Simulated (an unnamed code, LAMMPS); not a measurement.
# Na+ TFSI- in fluoroethylene carbonate at 400 K (228 atoms): a short ab initio trajectory, part 2 of 3

Wanted: a short trajectory of Na+ TFSI- in fluoroethylene carbonate at 400 K (228 atoms) with its pair distributions.

unnamed code; Kohn-Sham DFT, PBE+D3(BJ), PAW (set soft_2), plane waves.

The cell: 3 N, 6 S, 66 O, 60 C, 36 F, 54 H and 3 Na. The network of contacts between molecules at the start is that of the classical potential that made the cell. The density was typed from a rule of thumb and may lie off the real one at this temperature. Sampling is at Γ alone, for a cell whose shortest periodic width is 14 Å.

So far. Step 3 (Single point at the start): The r.m.s. force component of 1.3 eV/Å sets the starting point.

## Step 4: Dynamics started at 400 K

A Langevin thermostat couples each atom to a heat bath, at the price of damped dynamics. The time step is 0.5 fs, short enough for the stretching of bonds to hydrogen.

File input.yaml:

```yaml
crystal:
  lattice:
    - [14.35526, 0.0, 0.0]
    - [0.0, 14.35526, 0.0]
    - [0.0, 0.0, 14.35526]
  atoms:
    [... the 228 atom lines of step 3 ...]
kpoints:
  mp_grid: { grid: [1, 1, 1] }
hamiltonian:
  xc: pbe
  dispersion: d3bj
scf:
  occupations: { method: fermi_dirac, width: 0.025 }
output:
  forces: true
md:
  timestep: 0.5
  n_steps: 49
  ensemble: nvt_langevin
  temperature: 400
  initial_velocities: maxwell_boltzmann
  seed: 5911
```

On the command line:

```
dft run input.yaml --threads 4 --pin off --max-ram 8192MiB --backend cpu --events-out ev --progress --plain --runs-dir out
```

Numbers of over 12 decimals in the logs are rounded to 6 here.

The program printed:

```text
Warning: md: disabling space-group detection — thermal motion breaks the input geometry's symmetry, so no spatial operation reduces the k-mesh or symmetrises the density; time reversal is kept, so that k and −k are solved as one point where they differ and the mesh holds both, and exact exchange and, on two spinor components, a DFT+U term hold to it where the run has them: [...]
[...]
Crystal: 228 atoms, lattice volume = 2958.239 Å³
Basis set: ecut = 420 eV, 57747 PW (Γ), exchange–correlation on 192×192×192 points (8 copies of the dense FFT grid, shifted against one another)
Bands: 738, of which v1, the nominal top of the filled ones, is band 510 counted from 1 (509 counted from 0)
Symmetry: 1 space group operations
k-points: 1
[...]
SCF iter   1: F=—  HF=-93426.481774 eV  |F-HF|=—  |Δ(HF+E_count)|=         —  Δρ=6.51e-3  dr2=1.26e0  ethr=1.77e-3  ⟨swp⟩=6.0  Hψ=3125  notcnv=0  defer=199
[...]
SCF iter  11: F=-93426.128286 eV  HF=-93426.128286 eV  |F-HF|=1.59e-8  |Δ(HF+E_count)|=   1.38e-7  Δρ=1.09e-6  dr2=3.90e-8  ethr=9.80e-12  ⟨swp⟩=3.0  Hψ=2382  notcnv=0
SCF 1 converged in 11 iterations: F = -93426.128286 eV  dr2 = 3.90e-8
[...]
md step     0: t =     0.00 fs  T =   398.2 K  F+E_penalty+E_count = -93426.12828600 eV  E_kin = 11.736808 eV  (11 SCF iters)
[... from here on, the SCF cycles and remarks between the steps are left out ...]
md step     1: t =     0.50 fs  T =   394.3 K  F+E_penalty+E_count = -93426.16573202 eV  E_kin = 11.620673 eV  (9 SCF iters)
md step     2: t =     1.00 fs  T =   399.9 K  F+E_penalty+E_count = -93426.36237647 eV  E_kin = 11.785830 eV  (9 SCF iters)
md step     3: t =     1.50 fs  T =   411.4 K  F+E_penalty+E_count = -93426.70810801 eV  E_kin = 12.123842 eV  (9 SCF iters)
md step     4: t =     2.00 fs  T =   423.3 K  F+E_penalty+E_count = -93427.16563639 eV  E_kin = 12.474949 eV  (9 SCF iters)
md step     5: t =     2.50 fs  T =   438.2 K  F+E_penalty+E_count = -93427.69918337 eV  E_kin = 12.915656 eV  (6 SCF iters)
md step     6: t =     3.00 fs  T =   455.2 K  F+E_penalty+E_count = -93428.25193519 eV  E_kin = 13.416297 eV  (6 SCF iters)
md step     7: t =     3.50 fs  T =   469.5 K  F+E_penalty+E_count = -93428.76708638 eV  E_kin = 13.837340 eV  (6 SCF iters)
md step     8: t =     4.00 fs  T =   487.2 K  F+E_penalty+E_count = -93429.21831451 eV  E_kin = 14.357339 eV  (6 SCF iters)
md step     9: t =     4.50 fs  T =   494.9 K  F+E_penalty+E_count = -93429.57723376 eV  E_kin = 14.586686 eV  (6 SCF iters)
md step    10: t =     5.00 fs  T =   504.3 K  F+E_penalty+E_count = -93429.83430370 eV  E_kin = 14.862350 eV  (9 SCF iters)
md step    11: t =     5.50 fs  T =   510.8 K  F+E_penalty+E_count = -93430.01221439 eV  E_kin = 15.053570 eV  (6 SCF iters)
md step    12: t =     6.00 fs  T =   516.6 K  F+E_penalty+E_count = -93430.12423870 eV  E_kin = 15.223574 eV  (6 SCF iters)
md step    13: t =     6.50 fs  T =   521.2 K  F+E_penalty+E_count = -93430.19233601 eV  E_kin = 15.361817 eV  (6 SCF iters)
md step    14: t =     7.00 fs  T =   524.5 K  F+E_penalty+E_count = -93430.25551693 eV  E_kin = 15.457171 eV  (6 SCF iters)
md step    15: t =     7.50 fs  T =   526.6 K  F+E_penalty+E_count = -93430.32717431 eV  E_kin = 15.518427 eV  (6 SCF iters)
md step    16: t =     8.00 fs  T =   528.9 K  F+E_penalty+E_count = -93430.41203776 eV  E_kin = 15.587295 eV  (6 SCF iters)
md step    17: t =     8.50 fs  T =   531.6 K  F+E_penalty+E_count = -93430.49749467 eV  E_kin = 15.665567 eV  (6 SCF iters)
md step    18: t =     9.00 fs  T =   532.1 K  F+E_penalty+E_count = -93430.55120103 eV  E_kin = 15.681176 eV  (6 SCF iters)
md step    19: t =     9.50 fs  T =   528.1 K  F+E_penalty+E_count = -93430.55766344 eV  E_kin = 15.565036 eV  (6 SCF iters)
md step    20: t =    10.00 fs  T =   527.3 K  F+E_penalty+E_count = -93430.52117455 eV  E_kin = 15.540215 eV  (9 SCF iters)
md step    21: t =    10.50 fs  T =   520.6 K  F+E_penalty+E_count = -93430.46401691 eV  E_kin = 15.342626 eV  (6 SCF iters)
md step    22: t =    11.00 fs  T =   518.8 K  F+E_penalty+E_count = -93430.40971606 eV  E_kin = 15.290634 eV  (6 SCF iters)
md step    23: t =    11.50 fs  T =   515.2 K  F+E_penalty+E_count = -93430.37474367 eV  E_kin = 15.184727 eV  (6 SCF iters)
[...]
md step    42: t =    21.00 fs  T =   436.8 K  F+E_penalty+E_count = -93428.65156492 eV  E_kin = 12.871689 eV  (6 SCF iters)
md step    43: t =    21.50 fs  T =   435.7 K  F+E_penalty+E_count = -93428.77381533 eV  E_kin = 12.840223 eV  (6 SCF iters)
md step    44: t =    22.00 fs  T =   437.5 K  F+E_penalty+E_count = -93428.94110508 eV  E_kin = 12.894071 eV  (6 SCF iters)
md step    45: t =    22.50 fs  T =   437.8 K  F+E_penalty+E_count = -93429.17189080 eV  E_kin = 12.901403 eV  (6 SCF iters)
md step    46: t =    23.00 fs  T =   444.2 K  F+E_penalty+E_count = -93429.48759358 eV  E_kin = 13.092522 eV  (6 SCF iters)
md step    47: t =    23.50 fs  T =   461.0 K  F+E_penalty+E_count = -93429.87427920 eV  E_kin = 13.585456 eV  (6 SCF iters)
md step    48: t =    24.00 fs  T =   471.9 K  F+E_penalty+E_count = -93430.27587453 eV  E_kin = 13.908862 eV  (6 SCF iters)
md step    49: t =    24.50 fs  T =   482.2 K  F+E_penalty+E_count = -93430.62066699 eV  E_kin = 14.212477 eV  (9 SCF iters)
SCF converged after 9 iterations
Free energy (F): -93430.620667 eV
[...]
Internal energy: -93430.620667 eV  (E = F + TS)
E sigma→0 (E₀):  -93430.620667 eV
Fermi energy:    2.238489 eV
[...]
--- Forces (eV/Å), atoms counted from 1 ---
  atom   1  N     -0.52420108     0.29820925    -0.23305357
  atom   2  S      0.83101837     1.03068464    -0.28019057
  atom   3  O     -1.51784303     0.96977550     0.08783209
  atom   4  O      1.29339502    -1.55196524    -0.14983724
  atom   5  C      1.50079460     0.36287444     1.15320337
  atom   6  F     -0.17864072    -0.84555047    -1.19551156
  atom   7  F     -0.77379774     0.05519722    -0.11595304
  atom   8  F     -0.54981306    -0.50545128    -0.45244720
  atom   9  S      0.04099363    -0.58314674    -1.02575938
  atom  10  O     -1.16497656    -0.90785085     1.87954405
  atom  11  O      0.30359408     0.80758324    -1.02546837
  atom  12  C     -0.35917254    -0.32953429     1.28876377
  atom  13  F      0.27234883     0.66456023    -0.31026402
  atom  14  F      0.27818330    -0.16083036     0.05874140
[...]
atom 227  Na     0.54372740     0.13612326    -0.05640695
  atom 228  Na    -0.13039601    -0.07479867     0.07705226
  max |Σ_I F_I| component: 1.35e-4 eV/Å
--- MD trajectory: 49 steps, t = 0.0 → 24.5 fs ---
  final state: T = 482.2 K   F+E_penalty+E_count = -93430.62066699 eV   E_kin = 14.212477 eV
```

It took 33 min on 4 threads of Arm Neoverse V2, shared host; peak memory 5.5 GiB.

The program notes that it switched symmetry off.

Rows from the run:

```csv
time (fs),T (K),potential (meV/atom)
0.0,398,0.0
1.5,411,-2.5
3.5,470,-11.6
5.0,504,-16.3
6.5,521,-17.8
8.0,529,-18.8
10.0,527,-19.3
11.5,515,-18.6
13.0,506,-18.5
14.5,504,-17.3
16.5,469,-13.5
18.0,436,-11.3
19.5,435,-10.4
21.0,437,-11.1
23.0,444,-14.7
24.5,482,-19.7
```

Mean square displacement from the first frame to the last: N 0.018 Å², S 0.014 Å², O 0.026 Å², C 0.020 Å², F 0.033 Å², H 0.067 Å², Na 0.011 Å².

Table of mean square displacement by time lag:

```csv
time lag (fs),C (Å²),F (Å²),H (Å²),N (Å²),Na (Å²),O (Å²),S (Å²)
0.50,2.4e-5,1.8e-5,2.7e-4,2.2e-5,5.9e-6,1.9e-5,9.5e-6
1.00,9.6e-5,7.3e-5,0.00109,8.8e-5,2.3e-5,7.7e-5,3.8e-5
1.50,2.1e-4,1.6e-4,0.00241,2.0e-4,5.2e-5,1.7e-4,8.6e-5
2.00,3.8e-4,2.9e-4,0.00421,3.5e-4,9.2e-5,3.1e-4,1.5e-4
2.50,5.9e-4,4.5e-4,0.00644,5.4e-4,1.4e-4,4.8e-4,2.4e-4
3.00,8.4e-4,6.5e-4,0.00904,7.7e-4,2.1e-4,6.9e-4,3.5e-4
3.50,0.00113,8.9e-4,0.0119,0.00104,2.8e-4,9.3e-4,4.7e-4
4.00,0.00146,0.00115,0.0151,0.00134,3.6e-4,0.00122,6.2e-4
4.50,0.00182,0.00145,0.0184,0.00168,4.6e-4,0.00154,7.8e-4
5.00,0.00222,0.00179,0.0218,0.00204,5.6e-4,0.00189,9.6e-4
5.50,0.00264,0.00216,0.0253,0.00242,6.7e-4,0.00228,0.00116
6.00,0.00309,0.00255,0.0288,0.00283,8.0e-4,0.00270,0.00138
6.50,0.00356,0.00298,0.0323,0.00326,9.3e-4,0.00315,0.00162
7.00,0.00405,0.00344,0.0358,0.00370,0.00107,0.00363,0.00187
7.50,0.00456,0.00393,0.0392,0.00415,0.00123,0.00414,0.00214
8.00,0.00508,0.00444,0.0425,0.00462,0.00139,0.00468,0.00243
8.50,0.00561,0.00499,0.0458,0.00509,0.00157,0.00524,0.00273
9.00,0.00615,0.00556,0.0490,0.00556,0.00175,0.00583,0.00305
9.50,0.00670,0.00615,0.0522,0.00604,0.00194,0.00644,0.00338
10.00,0.00725,0.00677,0.0553,0.00651,0.00214,0.00706,0.00372
10.50,0.00781,0.00741,0.0584,0.00698,0.00235,0.00771,0.00408
11.00,0.00837,0.00808,0.0614,0.00745,0.00257,0.00837,0.00445
11.50,0.00893,0.00877,0.0643,0.00792,0.00280,0.00904,0.00482
12.00,0.00949,0.00948,0.0671,0.00838,0.00303,0.00973,0.00521
12.50,0.0100,0.0102,0.0697,0.00884,0.00328,0.0104,0.00560
```

The drift taken off is the plain mean over atoms, not the centre of mass, so with hydrogen in the cell the heavy atoms' values at short lags are too large.

Over the second half of 24 fs the temperature averages 463 K, falling from about 503 to 456 K (means over the first and last quarter of that half). From first frame to last H has the largest mean square displacement, 0.067 Å² at the end; the farthest move is 0.50 Å. The mean temperature of 463 K lies well off the 400 K of the input, so the thermostat hasn't yet brought the run to equilibrium. The run spans 0.02 ps, too short for its means to be equilibrium values.

## Step 5: Local order late in the run

The g(r) is a mean over the second half.

Density 1.58 g/cm³, 12.97 Å³ an atom.

Mean of 14 frames. g(r), total and by pair (bins of 0.2 Å):

```csv
r (Å),total,O-O,O-C,O-H,O-F,O-S,O-N
1.00,1.18,0.00,0.00,0.00,0.00,0.00,0.00
1.20,1.52,0.00,3.91,0.00,0.00,0.00,0.00
1.40,2.46,0.00,9.15,0.00,0.00,15.35,0.00
1.60,0.65,0.00,1.39,0.00,0.00,1.19,0.00
1.80,0.26,0.00,0.00,0.03,0.00,0.00,0.00
2.00,0.61,0.00,0.00,2.51,0.00,0.00,0.00
2.20,1.71,4.16,0.89,1.80,0.96,0.00,0.00
2.40,1.03,1.72,1.11,0.53,0.83,0.00,2.37
2.60,0.76,0.50,0.38,0.89,0.48,0.00,7.57
2.80,0.83,0.54,0.25,1.29,1.60,0.00,2.60
3.00,0.85,0.57,0.47,0.99,1.99,1.27,0.44
3.20,0.89,0.57,0.55,1.50,0.93,0.79,0.00
3.40,0.87,0.72,1.34,0.99,0.79,0.37,0.00
3.60,0.81,0.85,0.99,0.88,1.03,0.99,0.47
3.80,0.84,0.86,0.75,1.00,1.21,0.41,0.40
4.00,0.88,0.57,0.99,0.87,0.97,1.41,0.36
4.20,0.86,0.58,0.84,1.22,0.94,1.21,0.33
4.40,1.02,0.91,0.90,1.10,1.24,0.91,0.23
4.60,1.02,1.44,1.09,0.90,0.89,0.48,0.35
4.80,1.05,1.11,1.00,0.96,1.02,0.45,0.52
5.00,1.17,1.07,1.22,1.14,1.19,1.58,1.29
5.20,1.12,1.00,1.08,1.01,1.05,1.29,1.49
5.40,1.08,0.95,1.14,1.00,1.27,0.87,1.36
5.60,1.06,1.14,1.13,0.95,0.82,1.26,1.58
5.80,1.06,1.14,1.14,0.93,0.89,1.34,0.51
6.00,1.06,1.15,1.13,0.95,0.95,0.80,1.52
6.20,1.02,1.07,0.99,0.94,1.09,0.98,1.33
6.40,1.02,1.05,1.03,0.94,0.92,1.05,0.91
```

[end of part 2 of 3]

[Logs are printed without paths, hosts, clocks, repeated set-up lines and the standing remarks that a program may print on its own settings, such as how far it seeks lower states.]

[Hosts, paths, dates, database ids (printed as entryN), source tags and the programs' standing remarks are cut or masked in the printed files.]
